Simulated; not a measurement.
# Elastic response of amorphous Si0.8Ge0.2 (114 atoms), part 2 of 4

Aim: relax amorphous Si0.8Ge0.2 (114 atoms), then change its volume and shape to read moduli from the stress.

Kohn-Sham DFT, PBE, PAW (set soft_2), plane waves.

The cell: 91 Si and 23 Ge. The quench rate of 50 K/ps is many orders above laboratory rates. The network of bonds at the start is that of the classical potential that made the cell. The Brillouin zone is sampled at Γ only.

So far. Step 2 (Single point at the start): The r.m.s. force at the start is 0.25 eV/Å.

### Step 3. Cell and atoms relaxed

The cell is relaxed with the atoms, since the starting lattice needn't suit this functional.

Input file input.yaml:

```yaml
crystal:
  lattice:
    - [13.4349, 0.0, 0.0]
    - [0.0, 13.4349, 0.0]
    - [0.0, 0.0, 13.4349]
  atoms:
    [... the 114 atom lines of step 2 ...]
kpoints:
  mp_grid: { grid: [1, 1, 1] }
hamiltonian:
  xc: pbe
scf:
  occupations: { method: gaussian, width: 0.05 }
output:
  forces: true
relax:
  f_tol: 0.05
  max_steps: 150
  cell: {}
```

On the command line:

```bash
$ dft run input.yaml --threads 8 --pin off --max-ram 15872MiB --backend cpu --events-out ev --progress --plain --runs-dir out
```

Numbers of over 12 decimals in the logs are rounded to 6 here.

Output:

```text
[...]
Crystal: 114 atoms, lattice volume = 2424.953 Å³
Basis set: ecut = 420 eV, 47401 PW (Γ), exchange–correlation on 180×180×180 points (8 copies of the dense FFT grid, shifted against one another)
Bands: 457, of which v1, the nominal top of the filled ones, is band 343 counted from 1 (342 counted from 0)
Symmetry: 1 space group operations
[...]
k-points: 1
[...]
SCF iter   1: F=—  HF=-156609.471376 eV  |F-HF|=—  |Δ(HF+E_count)|=         —  Δρ=3.42e-3  dr2=9.96e-1  ethr=1.77e-3  ⟨swp⟩=6.0  Hψ=1919  notcnv=0  defer=33
[...]
SCF iter  12: F=-156609.331956 eV  HF=-156609.331956 eV  |F-HF|=2.58e-8  |Δ(HF+E_count)|=   9.67e-8  Δρ=7.21e-7  dr2=5.22e-8  ethr=1.46e-11  ⟨swp⟩=4.0  Hψ=1350  notcnv=0
SCF 1 converged in 12 iterations: F = -156609.331956 eV  dr2 = 5.22e-8
[...]
relax step   1: F+E_penalty+E_count = -156609.33195581 eV  Δ(F+E_penalty+E_count) = +0.000e0 eV  max|allowed force component| = 7.628e-1 eV/Å  Δτ_max = 0.0000 Å  P = -1.935 GPa  Ω = 2424.953 Å³  (12 SCF iters, dr2 threshold 1.00e-7 eV, accepted)
[... from here on, the SCF cycles and remarks between the steps are left out ...]
relax step   2: F+E_penalty+E_count = -156612.38936506 eV  Δ(F+E_penalty+E_count) = -3.057e0 eV  max|allowed force component| = 4.815e-1 eV/Å  Δτ_max = 0.1924 Å  P = -0.523 GPa  Ω = 2374.075 Å³  energy of the carried Pulay correction = +6.647e-3 eV  (8 SCF iters, dr2 threshold 1.14e-5 eV, accepted)
relax step   3: F+E_penalty+E_count = -156613.10430548 eV  Δ(F+E_penalty+E_count) = -7.149e-1 eV  max|allowed force component| = 3.865e-1 eV/Å  Δτ_max = 0.1441 Å  P = +0.172 GPa  Ω = 2350.281 Å³  energy of the carried Pulay correction = +9.805e-3 eV  (6 SCF iters, dr2 threshold 1.14e-5 eV, accepted)
relax step   4: F+E_penalty+E_count = -156613.52699563 eV  Δ(F+E_penalty+E_count) = -4.227e-1 eV  max|allowed force component| = 2.512e-1 eV/Å  Δτ_max = 0.2000 Å  P = +0.149 GPa  Ω = 2351.323 Å³  energy of the carried Pulay correction = +9.666e-3 eV  (6 SCF iters, dr2 threshold 9.34e-6 eV, accepted)
relax step   5: F+E_penalty+E_count = -156613.77783920 eV  Δ(F+E_penalty+E_count) = -2.508e-1 eV  max|allowed force component| = 2.434e-1 eV/Å  Δτ_max = 0.1953 Å  P = +0.004 GPa  Ω = 2354.974 Å³  energy of the carried Pulay correction = +9.180e-3 eV  (6 SCF iters, dr2 threshold 3.94e-6 eV, accepted)
relax step   6: F+E_penalty+E_count = -156613.87049707 eV  Δ(F+E_penalty+E_count) = -9.266e-2 eV  max|allowed force component| = 1.572e-1 eV/Å  Δτ_max = 0.2000 Å  P = -0.012 GPa  Ω = 2354.394 Å³  energy of the carried Pulay correction = +9.257e-3 eV  (6 SCF iters, dr2 threshold 3.70e-6 eV, accepted)
relax step   7: F+E_penalty+E_count = -156613.90622766 eV  Δ(F+E_penalty+E_count) = -3.573e-2 eV  max|allowed force component| = 7.232e-2 eV/Å  Δτ_max = 0.0498 Å  P = -0.034 GPa  Ω = 2354.761 Å³  energy of the carried Pulay correction = +9.208e-3 eV  (6 SCF iters, dr2 threshold 1.54e-6 eV, accepted)
relax step   8: F+E_penalty+E_count = -156613.92394784 eV  Δ(F+E_penalty+E_count) = -1.772e-2 eV  max|allowed force component| = 9.587e-2 eV/Å  Δτ_max = 0.0343 Å  P = +0.002 GPa  Ω = 2353.585 Å³  energy of the carried Pulay correction = +9.365e-3 eV  (6 SCF iters, dr2 threshold 3.27e-7 eV, accepted)
relax step   9: F+E_penalty+E_count = -156613.94748337 eV  Δ(F+E_penalty+E_count) = -2.354e-2 eV  max|allowed force component| = 1.339e-1 eV/Å  Δτ_max = 0.0719 Å  P = +0.029 GPa  Ω = 2351.898 Å³  energy of the carried Pulay correction = +9.589e-3 eV  (6 SCF iters, dr2 threshold 5.74e-7 eV, accepted)
relax step  10: F+E_penalty+E_count = -156613.94861147 eV  Δ(F+E_penalty+E_count) = -1.128e-3 eV  max|allowed force component| = 4.939e-1 eV/Å  Δτ_max = 0.1920 Å  P = +0.046 GPa  Ω = 2349.895 Å³  energy of the carried Pulay correction = +9.856e-3 eV  (7 SCF iters, dr2 threshold 1.12e-6 eV, accepted)
relax step  11: F+E_penalty+E_count = -156613.99153147 eV  Δ(F+E_penalty+E_count) = -4.292e-2 eV  max|allowed force component| = 1.616e-1 eV/Å  Δτ_max = 0.1087 Å  P = +0.003 GPa  Ω = 2351.931 Å³  energy of the carried Pulay correction = +9.585e-3 eV  (6 SCF iters, dr2 threshold 1.14e-5 eV, accepted)
relax step  12: F+E_penalty+E_count = -156614.02848970 eV  Δ(F+E_penalty+E_count) = -3.696e-2 eV  max|allowed force component| = 1.980e-1 eV/Å  Δτ_max = 0.2000 Å  P = +0.001 GPa  Ω = 2350.046 Å³  energy of the carried Pulay correction = +9.836e-3 eV  (7 SCF iters, dr2 threshold 1.63e-6 eV, accepted)
relax step  13: F+E_penalty+E_count = -156614.05661161 eV  Δ(F+E_penalty+E_count) = -2.812e-2 eV  max|allowed force component| = 1.105e-1 eV/Å  Δτ_max = 0.0368 Å  P = -0.003 GPa  Ω = 2350.814 Å³  energy of the carried Pulay correction = +9.734e-3 eV  (6 SCF iters, dr2 threshold 2.45e-6 eV, accepted)
relax step  14: F+E_penalty+E_count = -156614.07596753 eV  Δ(F+E_penalty+E_count) = -1.936e-2 eV  max|allowed force component| = 1.292e-1 eV/Å  Δτ_max = 0.0635 Å  P = -0.010 GPa  Ω = 2351.699 Å³  energy of the carried Pulay correction = +9.616e-3 eV  (6 SCF iters, dr2 threshold 7.63e-7 eV, accepted)
[...]
relax step  23: F+E_penalty+E_count = -156614.42166619 eV  Δ(F+E_penalty+E_count) = -1.452e-2 eV  max|allowed force component| = 1.525e-1 eV/Å  Δτ_max = 0.1293 Å  P = -0.025 GPa  Ω = 2363.939 Å³  energy of the carried Pulay correction = +7.989e-3 eV  (7 SCF iters, dr2 threshold 4.92e-7 eV, accepted)
relax step  24: F+E_penalty+E_count = -156614.46082076 eV  Δ(F+E_penalty+E_count) = -3.915e-2 eV  max|allowed force component| = 2.061e-1 eV/Å  Δτ_max = 0.1948 Å  P = -0.035 GPa  Ω = 2366.086 Å³  energy of the carried Pulay correction = +7.704e-3 eV  (7 SCF iters, dr2 threshold 1.45e-6 eV, accepted)
relax step  25: F+E_penalty+E_count = -156614.50443333 eV  Δ(F+E_penalty+E_count) = -4.361e-2 eV  max|allowed force component| = 2.612e-1 eV/Å  Δτ_max = 0.1960 Å  P = -0.016 GPa  Ω = 2367.565 Å³  energy of the carried Pulay correction = +7.508e-3 eV  (6 SCF iters, dr2 threshold 2.65e-6 eV, accepted)
relax step  26: F+E_penalty+E_count = -156614.51022442 eV  Δ(F+E_penalty+E_count) = -5.791e-3 eV  max|allowed force component| = 2.694e-1 eV/Å  Δτ_max = 0.1955 Å  P = +0.052 GPa  Ω = 2366.741 Å³  energy of the carried Pulay correction = +7.617e-3 eV  (6 SCF iters, dr2 threshold 4.27e-6 eV, accepted)
relax step  27: F+E_penalty+E_count = -156614.54746234 eV  Δ(F+E_penalty+E_count) = -3.724e-2 eV  max|allowed force component| = 1.790e-1 eV/Å  Δτ_max = 0.1333 Å  P = +0.015 GPa  Ω = 2370.195 Å³  energy of the carried Pulay correction = +7.160e-3 eV  (6 SCF iters, dr2 threshold 4.54e-6 eV, accepted)
relax step  28: F+E_penalty+E_count = -156614.57224182 eV  Δ(F+E_penalty+E_count) = -2.478e-2 eV  max|allowed force component| = 1.313e-1 eV/Å  Δτ_max = 0.0762 Å  P = -0.024 GPa  Ω = 2371.193 Å³  energy of the carried Pulay correction = +7.028e-3 eV  (6 SCF iters, dr2 threshold 2.00e-6 eV, accepted)
relax step  29: F+E_penalty+E_count = -156614.59937411 eV  Δ(F+E_penalty+E_count) = -2.713e-2 eV  max|allowed force component| = 1.172e-1 eV/Å  Δτ_max = 0.1518 Å  P = -0.030 GPa  Ω = 2372.523 Å³  energy of the carried Pulay correction = +6.852e-3 eV  (6 SCF iters, dr2 threshold 1.08e-6 eV, accepted)
relax step  30: F+E_penalty+E_count = -156614.61417561 eV  Δ(F+E_penalty+E_count) = -1.480e-2 eV  max|allowed force component| = 2.216e-1 eV/Å  Δτ_max = 0.1988 Å  P = -0.012 GPa  Ω = 2373.303 Å³  energy of the carried Pulay correction = +6.749e-3 eV  (8 SCF iters, dr2 threshold 8.58e-7 eV, accepted)
relax step  31: F+E_penalty+E_count = -156614.62245239 eV  Δ(F+E_penalty+E_count) = -8.277e-3 eV  max|allowed force component| = 1.244e-1 eV/Å  Δτ_max = 0.0515 Å  P = +0.017 GPa  Ω = 2371.771 Å³  energy of the carried Pulay correction = +6.952e-3 eV  (6 SCF iters, dr2 threshold 3.07e-6 eV, accepted)
relax step  32: F+E_penalty+E_count = -156614.62999123 eV  Δ(F+E_penalty+E_count) = -7.539e-3 eV  max|allowed force component| = 5.953e-2 eV/Å  Δτ_max = 0.0416 Å  P = +0.003 GPa  Ω = 2372.530 Å³  energy of the carried Pulay correction = +6.851e-3 eV  (7 SCF iters, dr2 threshold 9.68e-7 eV, accepted)
relax step  33: F+E_penalty+E_count = -156614.63249121 eV  Δ(F+E_penalty+E_count) = -2.500e-3 eV  max|allowed force component| = 3.621e-2 eV/Å  Δτ_max = 0.0359 Å  P = -0.006 GPa  Ω = 2372.985 Å³  energy of the carried Pulay correction = +6.791e-3 eV  (7 SCF iters, dr2 threshold 2.21e-7 eV, accepted)
relax step  34: F+E_penalty+E_count = -156614.63458515 eV  Δ(F+E_penalty+E_count) = -2.094e-3 eV  max|allowed force component| = 3.618e-2 eV/Å  Δτ_max = 0.0000 Å  P = -0.003 GPa  Ω = 2372.985 Å³  stress off target by 3.91e-2 GPa  SCF on the basis re-selected at this cell (its energy is not comparable with the rows above)  (9 SCF iters)
basis re-selected at this cell: Δ(F+E_penalty+E_count) = -2.094e-3 eV, ΔP = +0.003 GPa vs the last step (what re-selecting the basis moved, of the pressure what is left beyond the Pulay correction that the steps carried, after the strain that the cell walked since its last selection, [...]
SCF converged after 9 iterations
Free energy (F): -156614.634585 eV
[...]
Internal energy: -156614.634440 eV  (E = F + TS)
E sigma→0 (E₀):  -156614.634513 eV
Entropy (-TS):   -0.000145 eV (-0.001 meV/atom)
Fermi energy:    6.804089 eV
[...]
--- Forces (eV/Å), atoms counted from 1 ---
  atom   1  Si     0.00394353     0.00112702     0.00198196
  atom   2  Si    -0.00370813     0.00890667    -0.00721658
  atom   3  Si    -0.00721605     0.00173009     0.00497585
  atom   4  Si    -0.00082940     0.00624090     0.00047430
  atom   5  Si     0.00581140    -0.00142631    -0.00387127
  atom   6  Si     0.00338919    -0.00076490     0.01612826
  atom   7  Si    -0.00395838    -0.00460655     0.00286891
  atom   8  Si     0.00478082    -0.00520023     0.00446541
  atom   9  Si     0.00013380    -0.00497824     0.00457013
  atom  10  Si    -0.00762942     0.00832720     0.00240910
  atom  11  Si     0.01238925     0.01063005     0.02583998
  atom  12  Si     0.00004579    -0.00831340     0.00156310
  atom  13  Si    -0.00762878    -0.00425356    -0.01204229
  atom  14  Si    -0.00143469     0.00798238    -0.00399072
[...]
atom 113  Ge     0.00946409     0.00411727    -0.00012273
  atom 114  Ge     0.00352603    -0.00121109     0.00074451
  max |Σ_I F_I| component: 2.80e-6 eV/Å
--- Stress (GPa, compression-positive) ---
       -0.031814      -0.005589      -0.019329
       -0.005589      -0.009049      -0.007483
       -0.019329      -0.007483       0.031250
  P = ⅓ Tr σ = -0.0032 GPa (-0.032 kbar)
--- Relaxed structure (33 steps of the walk, 32 accepted, 1 SCFs on fresh bases) ---
  F+E_penalty+E_count = -156614.63458515 eV   max|allowed force component| = 3.618e-2 eV/Å   (the final SCF, on the basis selected at the relaxed cell)
  cell:  # Å, volume = 2372.9850 Å³
    - [13.388114, -0.445820, -0.232618]
    - [-0.445820, 13.359802, 0.278918]
    - [-0.232618, 0.278918, 13.291397]
  atoms:
    - { symbol: Si, position: [0.797971, 0.743657, 0.646209] }
    - { symbol: Si, position: [0.617899, 0.014148, 0.157272] }
    - { symbol: Si, position: [0.853189, 0.852584, 0.783705] }
    - { symbol: Si, position: [0.791593, 0.481665, 0.507790] }
[...]
- { symbol: Ge, position: [0.554347, 0.112147, 0.597551] }
```

Elapsed: 8.5 min, on 8 threads of Arm Neoverse V1, shared host; peak memory 3.2 GiB; 65 min of CPU time.

The relaxation converged after 33 steps, with a largest force component of 0.036 eV/Å.

### Step 4. Single point at the relaxed geometry

One more single point at the end of the walk gives the fuller output and checks the residual forces.

Input file input.yaml:

```yaml
crystal:
  lattice:
    - [13.38811, -0.44582, -0.23262]
    - [-0.44582, 13.3598, 0.27892]
    - [-0.23262, 0.27892, 13.2914]
  atoms:
    - { symbol: Si, position: [0.79797, 0.74366, 0.64621] }
    - { symbol: Si, position: [0.6179, 0.01415, 0.15727] }
    - { symbol: Si, position: [0.85319, 0.85258, 0.7837] }
    - { symbol: Si, position: [0.79159, 0.48166, 0.50779] }
    - { symbol: Si, position: [0.46814, 0.65631, 0.58538] }
    - { symbol: Si, position: [0.27895, 0.3644, 0.18666] }
    [... 102 atom lines left out ...]
    - { symbol: Ge, position: [0.7869, 0.51171, 0.01219] }
    - { symbol: Ge, position: [0.89688, 0.29594, 0.52981] }
    - { symbol: Ge, position: [0.50009, 0.70232, 0.25582] }
    - { symbol: Ge, position: [0.9497, 0.53421, 0.11011] }
    - { symbol: Ge, position: [0.93631, 0.08444, 0.7481] }
    - { symbol: Ge, position: [0.55435, 0.11215, 0.59755] }
kpoints:
  mp_grid: { grid: [1, 1, 1] }
hamiltonian:
  xc: pbe
scf:
  occupations: { method: gaussian, width: 0.05 }
output:
  forces: true
  stress: true
  populations: true
  dos:
    method: { smearing: { sigma: 0.1 } }
    de: 0.1
    projected: { site_lists: { Ge: [Ge], Si: [Si] } }
  eigenvalues: true
  write_density: true
  write_potential: true
  volumetric_format: npy
  elf: true
```

Output:

```text
[...]
Crystal: 114 atoms, lattice volume = 2372.984 Å³
Basis set: ecut = 420 eV, 46399 PW (Γ), exchange–correlation on 180×180×180 points (8 copies of the dense FFT grid, shifted against one another)
Bands: 457, of which v1, the nominal top of the filled ones, is band 343 counted from 1 (342 counted from 0)
Symmetry: 1 space group operations
[...]
k-points: 1
[...]
SCF iter   1: F=—  HF=-156614.759413 eV  |F-HF|=—  |Δ(HF+E_count)|=         —  Δρ=3.42e-3  dr2=8.46e-1  ethr=1.77e-3  ⟨swp⟩=6.0  Hψ=1915  notcnv=0  defer=39
[...]
SCF iter   9: F=-156614.634589 eV  HF=-156614.634589 eV  |F-HF|=2.66e-8  |Δ(HF+E_count)|=   7.03e-7  Δρ=1.51e-6  dr2=7.63e-8  ethr=1.46e-11  ⟨swp⟩=18.0  Hψ=4790  notcnv=0
SCF 1 converged in 9 iterations: F = -156614.634589 eV  dr2 = 7.63e-8
[...]
SCF converged after 9 iterations
Free energy (F): -156614.634589 eV
[...]
Internal energy: -156614.634444 eV  (E = F + TS)
E sigma→0 (E₀):  -156614.634516 eV
Entropy (-TS):   -0.000145 eV (-0.001 meV/atom)
Fermi energy:    6.804068 eV
[...]
--- Forces (eV/Å), atoms counted from 1 ---
  atom   1  Si     0.00386620     0.00082835     0.00153643
  atom   2  Si    -0.00368310     0.00849362    -0.00701692
  atom   3  Si    -0.00698032     0.00205698     0.00551706
  atom   4  Si    -0.00036819     0.00667328     0.00062000
  atom   5  Si     0.00585547    -0.00137919    -0.00360009
  atom   6  Si     0.00333713    -0.00121178     0.01632090
  atom   7  Si    -0.00356079    -0.00395543     0.00188061
  atom   8  Si     0.00412454    -0.00504278     0.00397862
  atom   9  Si     0.00062856    -0.00473854     0.00427486
  atom  10  Si    -0.00721862     0.00845165     0.00240669
  atom  11  Si     0.01212778     0.01119554     0.02576242
  atom  12  Si     0.00042166    -0.00871100     0.00229707
  atom  13  Si    -0.00747536    -0.00467195    -0.01205024
  atom  14  Si    -0.00136108     0.00811509    -0.00359286
[...]
atom 113  Ge     0.00910102     0.00374562    -0.00018301
  atom 114  Ge     0.00348229    -0.00185527     0.00058620
  max |Σ_I F_I| component: 1.57e-5 eV/Å
--- Stress (GPa, compression-positive) ---
       -0.031899      -0.005379      -0.019569
       -0.005379      -0.008883      -0.007181
       -0.019569      -0.007181       0.031281
  P = ⅓ Tr σ = -0.0032 GPa (-0.032 kbar)
--- Band table (eV) ---
[...]
--- Löwdin populations: 114 sites ---
  site symbol       q [e]
     0     Si      3.9445
     1     Si      3.9234
     2     Si      3.9051
[...]
113     Ge     14.0240
  spilling = 0.007019 (of n_electrons = 686.000000)
```

Elapsed: 31 s, on 8 threads; peak memory 3.2 GiB.

Numbers from this run:

| Quantity | Value |
| --- | --- |
| free energy | -156614.6346 eV |
| free energy per atom | -1373.8126 eV/atom |
| SCF cycles | 9 |
| pressure | -0.003167 GPa |
| r.m.s. force component | 0.0063 eV/Å |
| longest force | 0.04638 eV/Å |
| Fermi energy | 6.804 eV |
| gap (highest filled to lowest empty level) | 0.2444 eV |
| spilling of the projection | 0.007019 |

Löwdin charges by element and coordination (they lack the spilled electrons, 0.042 e an atom on average):

| element | coordination | atoms | mean charge (e) | spread | least | most |
| --- | --- | --- | --- | --- | --- | --- |
| Ge | all | 23 | -0.0121 | 0.0191 | -0.044 | 0.0272 |
| Ge | 3 | 2 | 0.0251 | 0.002 | 0.0231 | 0.0272 |
| Ge | 4 | 19 | -0.015 | 0.0166 | -0.044 | 0.0168 |
| Ge | 5 | 2 | -0.0218 | 0.0021 | -0.024 | -0.0197 |
| Si | all | 91 | 0.056 | 0.0265 | -0.0064 | 0.129 |
| Si | 4 | 81 | 0.0555 | 0.0264 | -0.0064 | 0.129 |
| Si | 5 | 10 | 0.0598 | 0.0269 | 0 | 0.0917 |

States in the cell by windows of 1 eV, zero at the Fermi level; the larger projections on atomic orbitals stand beside the total:

| from (eV) | to (eV) | total | Si p | Si s | Ge p | Ge s |
| --- | --- | --- | --- | --- | --- | --- |
| -14 | -13 | 0.0 | 0.0 | 0.0 | 0.0 | 0.0 |
| -13 | -12 | 3.1 | 0.3 | 2.1 | 0.1 | 0.6 |
| -12 | -11 | 24.6 | 5.3 | 12.9 | 1.3 | 4.9 |
| -11 | -10 | 25.5 | 6.4 | 13.0 | 1.6 | 4.3 |
| -10 | -9 | 33.5 | 9.0 | 16.8 | 2.1 | 5.5 |
| -9 | -8 | 36.0 | 11.1 | 17.6 | 2.5 | 4.6 |
| -8 | -7 | 25.5 | 9.6 | 11.0 | 2.2 | 2.5 |
| -7 | -6 | 29.6 | 12.6 | 11.3 | 2.8 | 2.8 |
| -6 | -5 | 31.5 | 15.6 | 10.1 | 3.6 | 1.9 |
| -5 | -4 | 36.7 | 24.2 | 5.6 | 5.4 | 1.2 |
| -4 | -3 | 60.0 | 43.6 | 4.6 | 10.1 | 1.1 |
| -3 | -2 | 62.9 | 46.0 | 3.7 | 11.4 | 0.9 |
| -2 | -1 | 59.7 | 42.8 | 3.1 | 12.1 | 0.7 |
| -1 | 0 | 27.1 | 18.0 | 2.2 | 5.4 | 0.6 |
| 0 | 1 | 30.3 | 16.7 | 5.6 | 4.2 | 1.6 |
| 1 | 2 | 54.4 | 28.6 | 9.8 | 6.9 | 2.7 |
| 2 | 3 | 70.5 | 37.0 | 10.9 | 8.8 | 2.3 |

Between -25 and -14 eV lie 230 more states.

The levels nearest the highest filled one (over half full), pooled over k-points and spins:

| level less the highest filled one (eV) | occupation |
| --- | --- |
| -0.465 | 2 |
| -0.406 | 2 |
| -0.272 | 2 |
| -0.173 | 2 |
| -0.120 | 2 |
| 0 | 2.00 |
| 0.244 | 0.001 |
| 0.28 | 0 |
| 0.368 | 0 |
| 0.435 | 0 |
| 0.467 | 0 |
| 0.577 | 0 |

Valence density in the ab plane at fractional z = 0.422, with atoms of Si and Ge within 0.2 Å of it. It is the smooth field of the valence electrons, not physical close to the nuclei.

Values in e/Å³, 13 rows by 16 columns, each cell a mean:
```
 0  0  0  0  0  0  1  3  0  0  0  0  0  0  0  0
 0  0  0  0  0  0  1  1  0  0  0  0  0  0  0  0
 0  0  0  0  0  0  0  0  0  0  0  0  0  0  0  0
 0  0  0  0  0  0  0  0  0  0  0  0  0  0  0  0
 0  0  0  0  0  0  0  0 10  2  0  0  0  0  0  0
 0  0  0  0  0  0  0  0  6  1  0  0  0  0  0  0
 0  0  0  0  0  0  0  0  0  0  0  0  0  0  0  0
 0  0  0  0  0  0  0  0  0  0  0  0  0  0  0  0
 0  0  0  0  0  0  0  0  0  0  0  0  0  0  0  0
 0  0  0  0  0  0  0  0  0  0  0  0  0  0  0  0
 0  0  0  0  6  4  0  0  0  0  0  0  1  3  0  0
 0  0  0  0  3  2  0  0  0  0  0  0  2  5  0  0
 0  0  0  0  0  0  0  0  0  0  0  0  0  0  0  0
```
Columns run along a (13.4 Å), rows up along b (13.4 Å). Atoms in or near the plane, at fractional coordinates: Si at (0.06, 0.34), Si at (0.93, 0.85), Si at (0.93, 0.58), Si at (0.27, 0.86), Si at (0.51, 0.44), Si at (0.01, 0.01), Si at (0.47, 0.10), Si at (0.71, 0.62), Ge at (0.53, 0.61).

ELF in the ab plane at fractional z = 0.422, with atoms of Si and Ge within 0.2 Å of it. It is the smooth field of the valence electrons, not physical close to the nuclei.

Values, 13 rows by 16 columns, each cell a mean:
```
0.63 0.70 0.65 0.82 0.68 0.49 0.36 0.30 0.37 0.07 0.05 0.10 0.08 0.16 0.55 0.84
0.54 0.12 0.33 0.63 0.40 0.77 0.45 0.34 0.39 0.10 0.29 0.60 0.53 0.75 0.57 0.65
0.39 0.04 0.16 0.59 0.67 0.48 0.19 0.16 0.09 0.05 0.44 0.68 0.48 0.77 0.50 0.61
0.13 0.03 0.20 0.55 0.58 0.20 0.03 0.16 0.25 0.22 0.30 0.76 0.75 0.27 0.28 0.37
0.30 0.11 0.37 0.81 0.79 0.29 0.12 0.40 0.19 0.41 0.74 0.51 0.61 0.26 0.52 0.55
0.81 0.63 0.73 0.57 0.67 0.60 0.19 0.39 0.31 0.43 0.57 0.49 0.57 0.46 0.42 0.48
0.71 0.63 0.61 0.45 0.77 0.69 0.64 0.64 0.69 0.53 0.16 0.32 0.44 0.61 0.58 0.54
0.63 0.80 0.41 0.30 0.72 0.50 0.77 0.75 0.50 0.80 0.56 0.56 0.41 0.27 0.12 0.15
0.49 0.43 0.71 0.45 0.56 0.49 0.30 0.47 0.55 0.64 0.71 0.69 0.19 0.14 0.24 0.43
0.47 0.49 0.43 0.37 0.44 0.28 0.11 0.08 0.07 0.31 0.80 0.72 0.42 0.27 0.24 0.25
0.09 0.07 0.06 0.30 0.24 0.27 0.62 0.61 0.50 0.19 0.39 0.71 0.51 0.28 0.37 0.13
0.51 0.27 0.33 0.61 0.36 0.38 0.76 0.44 0.55 0.27 0.09 0.35 0.32 0.25 0.44 0.47
0.43 0.81 0.72 0.64 0.54 0.19 0.58 0.76 0.50 0.09 0.04 0.19 0.34 0.28 0.26 0.56
```
Columns run along a (13.4 Å), rows up along b (13.4 Å). Atoms in or near the plane, at fractional coordinates: Si at (0.06, 0.34), Si at (0.93, 0.85), Si at (0.93, 0.58), Si at (0.27, 0.86), Si at (0.51, 0.44), Si at (0.01, 0.01), Si at (0.47, 0.10), Si at (0.71, 0.62), Ge at (0.53, 0.61).

Between filled and empty levels lie 0.244 eV (at Γ alone); a semilocal functional tends to put such gaps too low. In a disordered cell it changes from sample to sample, and tail or defect levels can set it. Mean Löwdin charges: Ge -0.01, Si +0.06 e (they miss 0.70 % of the electrons, so they add up to more than the cell's charge). Charges this small depend on the projection, at times even in sign. Within 0.4 eV of the Fermi level the largest share is Si p (62 % of the projected weight).

(Part 2 of 4 ends here.)

[Logs are printed without paths, hosts, clocks, repeated set-up lines and the standing remarks that a program may print on its own settings, such as how far it seeks lower states.]

[Hosts, paths, dates, database ids (printed as entryN), source tags and the programs' standing remarks are cut or masked in the printed files.]
